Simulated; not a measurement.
## Cl on Al(111): change of the work function

How does Cl on the fcc site change the work function of Al(111) as the layer fills?

Method: plane-wave DFT, PBE, built-in PAW (set soft_1); PAW set soft_1.

**1. The structure**

The cell holds 4 atoms: 4 Al. Cell: a = 2.864 Å, b = 2.864 Å, c = 25.015 Å, α = 90.0°, β = 90.0°, γ = 60.0°. Vacuum lies along c.

**2. The clean slab**

The bare slab comes first, as the zero from which every change is counted. The two lowest layers are held at bulk places and the upper ones relax. The dipole correction removes the false field that a one-sided slab makes across the periodic vacuum, so each face gets a flat vacuum level of its own.

The input, input.yaml:

```yaml
crystal:
  lattice:
    - [2.8637824638, 0.0, 0.0]
    - [1.4318912319, 2.4801083646, 0.0]
    - [0.0, 0.0, 25.0148057707]
  atoms:
    - { symbol: Al, position: [0.0, 0.0, 0.3597869231] }
    - { symbol: Al, position: [0.3333333333, 0.3333333333, 0.4532623077] }
    - { symbol: Al, position: [0.6666666667, 0.6666666667, 0.5467376923] }
    - { symbol: Al, position: [0.0, 0.0, 0.6402130769] }
kpoints:
  mp_grid: { grid: [12, 12, 1] }
hamiltonian:
  xc: pbe
  pseudopotentials: { kind: paw, paw: { folder: soft_1 } }
scf:
  occupations: { method: fermi_dirac, width: 0.1 }
  convergence: { dr2_threshold: 1.0e-08 }
efield:
  axis: 3
  dipole_correction: true
  ramp_position: 0.97
  ramp_width: 0.06
relax:
  f_tol: 0.02
  max_steps: 60
  constraints: [{ sites: [0, 1] }]
output:
  write_potential: true
  write_density: true
  volumetric_format: npy
```

Launch:

```console
$ dft run input.yaml --threads 2 --pin off --max-ram 4096MiB --backend cpu --events-out ev --progress --plain --runs-dir out
```

Numbers of over 12 decimals in the logs are rounded to 6 here.

The program printed:

```text
Engine: dft, aarch64-unknown-linux-gnu
Pseudopotentials: kind: paw
Pseudopotential: Al, paw, valence charge 3, recommended cutoff 420 eV (normal), soft_1/Al.paw
Functional definition: PBE
  parameter kappa = 0.804
  parameter beta = 0.066725
  exchange = pbe_x(kappa = kappa, mu = beta*pi^2/3)
  correlation = pbe_c(beta = beta)
Crystal: 4 atoms, lattice volume = 177.667 Å³
Basis set: ecut = 420 eV, 3467 PW (Γ), exchange–correlation on 40×40×360 points (8 copies of the dense FFT grid, shifted against one another)
Bands: 10, of which v1, the nominal top of the filled ones, is band 6 counted from 1 (5 counted from 0)
Symmetry: 6 space group operations
k-points: 19 of 144 (time reversal used)
Non-local potential: Al, projectors of the file, l = 0: 2, l = 1: 2, l = 2: 1
PAW form: soft (Blöchl's): semilocal exchange-correlation on the pseudo side does not see the compensation charge
PAW one-centre angular grid: Al, 110 points (default); XC on 64 Gauss nodes
Initial density: superposition of atomic densities (neutral atoms: chi_scale 0, normalization atom)
Initial wavefunctions: pseudopotential atomic-orbital guess
Functional: x = pbe(κ = 0.804, μ = 0.219515), c = pbe(β = 0.066725)
SCF iter   1: F=—  HF=-2149.892272 eV  |F-HF|=—  |Δ(HF+E_count)|=         —  Δρ=1.74e-2  dr2=4.45e0  ethr=3.10e-3  p=0.000 e·Å  D=3.44e-15 V/Å  ΔV_dip=-0.00 eV  dr2_dipole=1.92e-6  V_vac-E_F(+/−)=6.46/6.46 eV  ⟨swp⟩=9.1  Hψ=1823  notcnv=0
efield: sawtooth ramp at fractional position 0.9700 (set: `efield.ramp_position`, or a place that a band, a saddle search or an elastic batch's reference lends), width 0.0600; the density the first Hamiltonian is built on has a dipole p = 0.000 e·Å; the dipole correction subtracts the counter field D = 3.44e-15 V/Å, which shifts the + side's vacuum level by -0.00 eV against the − side's; the planar-averaged density in the ramp window peaks in size at 2.1e-8 e/Å³
preconditioner: auto → LDOS  [metal: Δε(μ)=0.103 eV  Ē_g=6.798 eV  σ=0.100 eV  W_gap=0.25  n_scr=12 (ndim 8)  ℏωp=9.7 eV  f_vac=0.496  D(μ)=1.85/eV (n_scr^D=10)  β→1.0]
SCF iter   2: F=—  HF=-2149.271364 eV  |F-HF|=—  |Δ(HF+E_count)|=   6.21e-1  Δρ=6.71e-3  dr2=1.34e-1  ethr=3.10e-3  p=-0.000 e·Å  D=-1.14e-4 V/Å  ΔV_dip=0.00 eV  dr2_dipole=5.05e-6  V_vac-E_F(+/−)=4.28/4.28 eV  ⟨swp⟩=3.2  Hψ=511  notcnv=0
SCF iter   3: F=—  HF=-2149.287404 eV  |F-HF|=—  |Δ(HF+E_count)|=   1.60e-2  Δρ=1.81e-3  dr2=3.77e-2  ethr=1.12e-3  p=-0.000 e·Å  D=-3.21e-5 V/Å  ΔV_dip=0.00 eV  dr2_dipole=2.75e-7  V_vac-E_F(+/−)=4.34/4.34 eV  ⟨swp⟩=2.4  Hψ=354  notcnv=0
SCF iter   4: F=—  HF=-2149.281725 eV  |F-HF|=—  |Δ(HF+E_count)|=   5.68e-3  Δρ=5.10e-4  dr2=4.40e-3  ethr=3.14e-4  p=-0.000 e·Å  D=-1.65e-5 V/Å  ΔV_dip=0.00 eV  dr2_dipole=6.36e-9  V_vac-E_F(+/−)=4.17/4.17 eV  ⟨swp⟩=2.1  Hψ=337  notcnv=0
SCF iter   5: F=—  HF=-2149.281232 eV  |F-HF|=—  |Δ(HF+E_count)|=   4.93e-4  Δρ=1.49e-4  dr2=2.21e-4  ethr=3.67e-5  p=-0.000 e·Å  D=-7.75e-6 V/Å  ΔV_dip=0.00 eV  dr2_dipole=2.23e-10  V_vac-E_F(+/−)=4.09/4.09 eV  ⟨swp⟩=2.3  Hψ=321  notcnv=0
SCF iter   6: F=—  HF=-2149.281230 eV  |F-HF|=—  |Δ(HF+E_count)|=   2.19e-6  Δρ=2.47e-5  dr2=5.61e-6  ethr=1.84e-6  p=-0.000 e·Å  D=-2.09e-6 V/Å  ΔV_dip=0.00 eV  dr2_dipole=2.38e-12  V_vac-E_F(+/−)=4.06/4.06 eV  ⟨swp⟩=2.5  Hψ=302  notcnv=0
SCF iter   7: F=—  HF=-2149.281270 eV  |F-HF|=—  |Δ(HF+E_count)|=   4.03e-5  Δρ=4.80e-6  dr2=1.46e-7  ethr=4.67e-8  p=-0.000 e·Å  D=-4.51e-7 V/Å  ΔV_dip=0.00 eV  dr2_dipole=1.44e-11  V_vac-E_F(+/−)=4.05/4.05 eV  ⟨swp⟩=2.4  Hψ=309  notcnv=0
SCF iter   8: F=-2149.281270 eV  HF=-2149.281270 eV  |F-HF|=4.27e-9  |Δ(HF+E_count)|=   7.51e-8  Δρ=6.69e-7  dr2=1.31e-9  ethr=8.33e-11  p=-0.000 e·Å  D=-6.20e-8 V/Å  ΔV_dip=0.00 eV  dr2_dipole=1.56e-12  V_vac-E_F(+/−)=4.05/4.05 eV  ⟨swp⟩=10.4  Hψ=1395  notcnv=0
SCF 1 converged in 8 iterations: F = -2149.281270 eV  dr2 = 1.31e-9
  greatest PAW one-centre occupation: 0.463 electrons in one spin orbital (limit 2), on the Al atom at site 0 (counted from 0), in its partial waves of l = 0
relax step   1: F+E_penalty+E_count = -2149.28127027 eV  Δ(F+E_penalty+E_count) = +0.000e0 eV  max|allowed force component| = 1.323e-1 eV/Å  Δτ_max = 0.0000 Å  (8 SCF iters, accepted)
Initial density: handed on by an earlier stage of this run
Initial wavefunctions: those handed on with the density
iter 1 solved again at ethr=3.36e-4 eV; its pass at ethr=3.10e-3 eV (dr2=4.04e-2 eV) is discarded
SCF iter   1: F=—  HF=-2149.287734 eV  |F-HF|=—  |Δ(HF+E_count)|=         —  Δρ=1.35e-3  dr2=3.92e-2  ethr=3.36e-4  p=-0.000 e·Å  D=-6.38e-8 V/Å  ΔV_dip=0.00 eV  dr2_dipole=4.78e-3  V_vac-E_F(+/−)=4.05/4.05 eV  ⟨swp⟩=1.1  Hψ=1141  notcnv=0
efield: sawtooth ramp at fractional position 0.9700 (set: `efield.ramp_position`, or a place that a band, a saddle search or an elastic batch's reference lends), width 0.0600; the density the first Hamiltonian is built on has a dipole p = -0.000 e·Å; the dipole correction subtracts the counter field D = -6.38e-8 V/Å, which shifts the + side's vacuum level by +0.00 eV against the − side's; the planar-averaged density in the ramp window peaks in size at 1.4e-7 e/Å³
preconditioner: auto → LDOS  [metal: Δε(μ)=0.062 eV  Ē_g=6.503 eV  σ=0.100 eV  W_gap=0.15  n_scr=12 (ndim 8)  ℏωp=9.7 eV  f_vac=0.521  D(μ)=1.95/eV (n_scr^D=10)  β→1.0]
SCF iter   2: F=—  HF=-2149.284586 eV  |F-HF|=—  |Δ(HF+E_count)|=   3.15e-3  Δρ=4.32e-4  dr2=1.30e-3  ethr=3.27e-4  p=0.000 e·Å  D=4.44e-6 V/Å  ΔV_dip=-0.00 eV  dr2_dipole=2.66e-4  V_vac-E_F(+/−)=4.03/4.03 eV  ⟨swp⟩=1.9  Hψ=250  notcnv=0
SCF iter   3: F=—  HF=-2149.284450 eV  |F-HF|=—  |Δ(HF+E_count)|=   1.35e-4  Δρ=2.01e-4  dr2=3.24e-4  ethr=1.08e-5  p=0.000 e·Å  D=4.99e-5 V/Å  ΔV_dip=-0.00 eV  dr2_dipole=1.57e-6  V_vac-E_F(+/−)=4.02/4.02 eV  ⟨swp⟩=2.5  Hψ=347  notcnv=0
SCF iter   4: F=—  HF=-2149.284416 eV  |F-HF|=—  |Δ(HF+E_count)|=   3.38e-5  Δρ=2.11e-5  dr2=3.46e-6  ethr=2.70e-6  p=0.000 e·Å  D=7.20e-5 V/Å  ΔV_dip=-0.00 eV  dr2_dipole=1.22e-7  V_vac-E_F(+/−)=4.02/4.02 eV  ⟨swp⟩=2.1  Hψ=261  notcnv=0
SCF iter   5: F=—  HF=-2149.284426 eV  |F-HF|=—  |Δ(HF+E_count)|=   9.68e-6  Δρ=7.11e-6  dr2=1.81e-7  ethr=2.88e-8  p=0.000 e·Å  D=6.53e-5 V/Å  ΔV_dip=-0.00 eV  dr2_dipole=9.03e-9  V_vac-E_F(+/−)=4.02/4.02 eV  ⟨swp⟩=2.3  Hψ=341  notcnv=0
SCF iter   6: F=-2149.284426 eV  HF=-2149.284426 eV  |F-HF|=4.06e-9  |Δ(HF+E_count)|=   1.29e-7  Δρ=1.34e-6  dr2=9.98e-9  ethr=8.33e-11  p=0.000 e·Å  D=5.93e-5 V/Å  ΔV_dip=-0.00 eV  dr2_dipole=6.62e-11  V_vac-E_F(+/−)=4.02/4.02 eV  ⟨swp⟩=10.2  Hψ=1363  notcnv=0
SCF 2 converged in 6 iterations: F = -2149.284426 eV  dr2 = 9.98e-9
  greatest PAW one-centre occupation: 0.463 electrons in one spin orbital (limit 2), on the Al atom at site 3 (counted from 0), in its partial waves of l = 0
relax step   2: F+E_penalty+E_count = -2149.28442617 eV  Δ(F+E_penalty+E_count) = -3.156e-3 eV  max|allowed force component| = 5.714e-2 eV/Å  Δτ_max = 0.0624 Å  (6 SCF iters, accepted)
SCF iter   1: F=—  HF=-2149.284808 eV  |F-HF|=—  |Δ(HF+E_count)|=         —  Δρ=2.16e-4  dr2=1.08e-3  ethr=4.14e-5  p=0.000 e·Å  D=5.93e-5 V/Å  ΔV_dip=-0.00 eV  dr2_dipole=1.88e-4  V_vac-E_F(+/−)=4.02/4.02 eV  ⟨swp⟩=2.6  Hψ=658  notcnv=0
efield: sawtooth ramp at fractional position 0.9700 (set: `efield.ramp_position`, or a place that a band, a saddle search or an elastic batch's reference lends), width 0.0600; the density the first Hamiltonian is built on has a dipole p = 0.000 e·Å; the dipole correction subtracts the counter field D = 5.93e-5 V/Å, which shifts the + side's vacuum level by -0.00 eV against the − side's; the planar-averaged density in the ramp window peaks in size at 4.1e-8 e/Å³
preconditioner: auto → LDOS  [metal: Δε(μ)=0.067 eV  Ē_g=6.492 eV  σ=0.100 eV  W_gap=0.16  n_scr=12 (ndim 8)  ℏωp=9.7 eV  f_vac=0.520  D(μ)=1.91/eV (n_scr^D=10)  β→1.0]
SCF iter   2: F=—  HF=-2149.284702 eV  |F-HF|=—  |Δ(HF+E_count)|=   1.06e-4  Δρ=1.29e-4  dr2=8.56e-5  ethr=8.97e-6  p=0.000 e·Å  D=7.34e-5 V/Å  ΔV_dip=-0.00 eV  dr2_dipole=7.88e-7  V_vac-E_F(+/−)=4.02/4.02 eV  ⟨swp⟩=1.3  Hψ=348  notcnv=0
SCF iter   3: F=—  HF=-2149.284709 eV  |F-HF|=—  |Δ(HF+E_count)|=   6.56e-6  Δρ=2.30e-5  dr2=1.01e-5  ethr=7.13e-7  p=-0.000 e·Å  D=-1.96e-5 V/Å  ΔV_dip=0.00 eV  dr2_dipole=1.88e-6  V_vac-E_F(+/−)=4.02/4.02 eV  ⟨swp⟩=2.9  Hψ=390  notcnv=0
SCF iter   4: F=—  HF=-2149.284707 eV  |F-HF|=—  |Δ(HF+E_count)|=   1.70e-6  Δρ=5.46e-6  dr2=6.36e-7  ethr=8.38e-8  p=-0.000 e·Å  D=-4.15e-5 V/Å  ΔV_dip=0.00 eV  dr2_dipole=1.03e-7  V_vac-E_F(+/−)=4.02/4.02 eV  ⟨swp⟩=1.4  Hψ=227  notcnv=0
SCF iter   5: F=—  HF=-2149.284707 eV  |F-HF|=—  |Δ(HF+E_count)|=   1.57e-8  Δρ=9.41e-7  dr2=2.53e-9  ethr=8.33e-11  p=-0.000 e·Å  D=-4.70e-5 V/Å  ΔV_dip=0.00 eV  dr2_dipole=3.95e-10  V_vac-E_F(+/−)=4.02/4.02 eV  ⟨swp⟩=8.6  Hψ=1451  notcnv=0
SCF iter   6: F=-2149.284707 eV  HF=-2149.284707 eV  |F-HF|=3.45e-10  |Δ(HF+E_count)|=   1.17e-8  Δρ=2.35e-7  dr2=2.92e-10  ethr=2.11e-11  p=-0.000 e·Å  D=-5.11e-5 V/Å  ΔV_dip=0.00 eV  dr2_dipole=6.86e-11  V_vac-E_F(+/−)=4.02/4.02 eV  ⟨swp⟩=6.2  Hψ=1152  notcnv=0
SCF 3 converged in 6 iterations: F = -2149.284707 eV  dr2 = 2.92e-10
relax step   3: F+E_penalty+E_count = -2149.28470693 eV  Δ(F+E_penalty+E_count) = -2.808e-4 eV  max|allowed force component| = 2.477e-3 eV/Å  Δτ_max = 0.0093 Å  (6 SCF iters, accepted)
NSCF: frozen V_eff on 19 k-points
the band table was solved once a step of the walk had ended and its energy, with any forces and stress, was formed, with the checks that follow a solve (1970 applications of the Hamiltonian). They found nothing against the state; the energy, forces and stress were not computed again (output.eigenvalues in the input reference)
SCF converged after 6 iterations
Free energy (F): -2149.284707 eV
Harris-Foulkes:  -2149.284707 eV  (|F-HF|=3.45e-10)
Internal energy: -2149.222198 eV  (E = F + TS)
E sigma→0 (E₀):  -2149.253453 eV
Entropy (-TS):   -0.062509 eV (-15.627 meV/atom)
Fermi energy:    0.476011 eV
Dipole field:    D = -0.000063 V/Å  (p = -0.000062 e·Å, saw-weighted, corrected)
Work function:   Φ+ = 4.0200 eV   Φ− = 4.0184 eV
Levels:          The Fermi level and band energies are counted from a zero that moves with the ramp; work functions are not
--- Per-component energies (eV) ---
  E_band       = -44.447967
  E_kinetic    = 86.551425
  E_local      = -3012.627425  (includes V_loc(G=0)·N_el)
  E_nonlocal   = 40.274603
  E_hartree    = 1484.509197
  E_xc         = -148.583350
  E_vxc        = -113.747655  (∫ρ·V_xc dr)
  E_paw        = -1877.520906  (= ΣΔE_a)
  E_vpaw       = -13.917376  (= ΣTr[D̂ρ^β])
  E_aug_tail   = -0.000009  (compensation charges beyond the density's cutoff)
  E_efield     = 0.000000  (sawtooth field / dipole correction)
  E_vefield    = -0.000021  (∫n·V_field dr)
  E_ewald      = 1278.174266
  E_smearing   = -0.062509  (= −TS)
  E_closure    = 0.000000  (closes the sum)
  Σ components = -2149.284707   (vs F -2149.284707, Δ=0.00e0)
--- Forces (eV/Å), atoms counted from 1 ---
  atom   1  Al    -0.00000000     0.00000000     0.01109406
  atom   2  Al     0.00000000     0.00000000    -0.01209667
  atom   3  Al     0.00000000    -0.00000000    -0.00147309
  atom   4  Al     0.00000000    -0.00000000     0.00247728
  max |Σ_I F_I| component: 1.57e-6 eV/Å
--- Band table (eV; the first three rows and the last of 19) ---
  k-point 0: bands = ["-10.3237", "-9.2301", "-7.6221", "-5.3483", "-2.8903", "0.0371", "2.5898", "4.0104", "4.4317", "5.4461"]
  k-point 1: bands = ["-10.1572", "-9.0644", "-7.4577", "-5.1840", "-2.7340", "0.1928", "2.7450", "4.1736", "4.5978", "5.6075"]
  k-point 2: bands = ["-9.6588", "-8.5687", "-6.9657", "-4.6934", "-2.2658", "0.6532", "3.1892", "4.6387", "5.0761", "5.6462"]
  k-point 18: bands = ["-2.6090", "-2.5315", "-2.5310", "-1.6046", "-1.6004", "-1.4779", "-0.1671", "-0.1667", "0.8291", "2.3609"]
--- Relaxed structure (3 steps of the walk, 3 accepted, 0 SCFs on fresh bases) ---
  F+E_penalty+E_count = -2149.28470693 eV   max|allowed force component| = 2.477e-3 eV/Å
  atoms:
    - { symbol: Al, position: [0.0, 0.0, 0.3597869231] }
    - { symbol: Al, position: [0.333333, 0.333333, 0.453262] }
    - { symbol: Al, position: [0.666667, 0.666667, 0.544616] }
    - { symbol: Al, position: [0, 0, 0.637885] }
```

Run time: 5.3 s. Hardware: 2 threads of Arm Neoverse V1, shared host; peak memory 0.35 GiB.

Relaxation path:

| step | energy less that of the first step (eV) | largest force component (eV/Å) |
| --- | --- | --- |
| 1 | 0.0000 | 0.1323 |
| 2 | -0.0032 | 0.0571 |
| 3 | -0.0034 | 0.0025 |

The run keeps the 6 symmetry operations that it works with, so distortions that break them were not tested.

The atoms that moved most (Å):

| atom | dx | dy | dz | length |
| --- | --- | --- | --- | --- |
| Al4 | 0.000 | 0.000 | -0.058 | 0.058 |
| Al3 | 0.000 | 0.000 | -0.053 | 0.053 |

Final coordinates:

```cif
data_structure
_symmetry_space_group_name_H-M 'P 1'
_symmetry_Int_Tables_number 1
_cell_length_a 2.8638
_cell_length_b 2.8638
_cell_length_c 25.0148
_cell_angle_alpha 90.000
_cell_angle_beta 90.000
_cell_angle_gamma 60.000
_cell_volume 177.67
loop_
_atom_site_label
_atom_site_type_symbol
_atom_site_fract_x
_atom_site_fract_y
_atom_site_fract_z
_atom_site_occupancy
Al1 Al 0.00000 0.00000 0.35979 1
Al2 Al 0.33333 0.33333 0.45326 1
Al3 Al 0.66667 0.66667 0.54462 1
Al4 Al 0.00000 0.00000 0.63789 1
```

This step gave:

* energy at zero smearing: -2149.2535 eV
* work function, upper face: 4.020 eV
* dipole along the normal: -6.18e-5 e·Å

Running mean over 2.338 Å of the planar mean; the ramp of the sawtooth is left out. The electron's electrostatic potential energy less the Fermi level by z:

| z (Å) | electron's electrostatic potential energy less the Fermi level (eV) |
| --- | --- |
| 4 | 4.02 |
| 5 | 4.01 |
| 6 | 3.92 |
| 7 | 2.91 |
| 8 | -1.000 |
| 9 | -3.91 |
| 10 | -4.08 |
| 11 | -4.11 |
| 12 | -4.28 |
| 13 | -4.27 |
| 14 | -4.12 |
| 15 | -4.10 |
| 16 | -3.88 |
| 17 | -0.823 |
| 18 | 3.02 |
| 19 | 3.93 |
| 20 | 4.01 |
| 21 | 4.02 |

The relaxation took 3 steps and lowered the energy by 0.0034 eV; the largest force on the free atoms ends at 0.0025 eV/Å.

The work function of the upper face is 4.02 eV.

[end of part 1 of 4]

[Logs are printed without paths, hosts, clocks, repeated set-up lines and the standing remarks that a program may print on its own settings, such as how far it seeks lower states.]

[Hosts, paths, dates, database ids (printed as entryN), source tags and the programs' standing remarks are cut or masked in the printed files.]

[Maps of the electrostatic potential energy from the program leave out the sawtooth potential of an applied field or a dipole correction, so their vacuum need not be flat; planar profiles and work functions include it.]
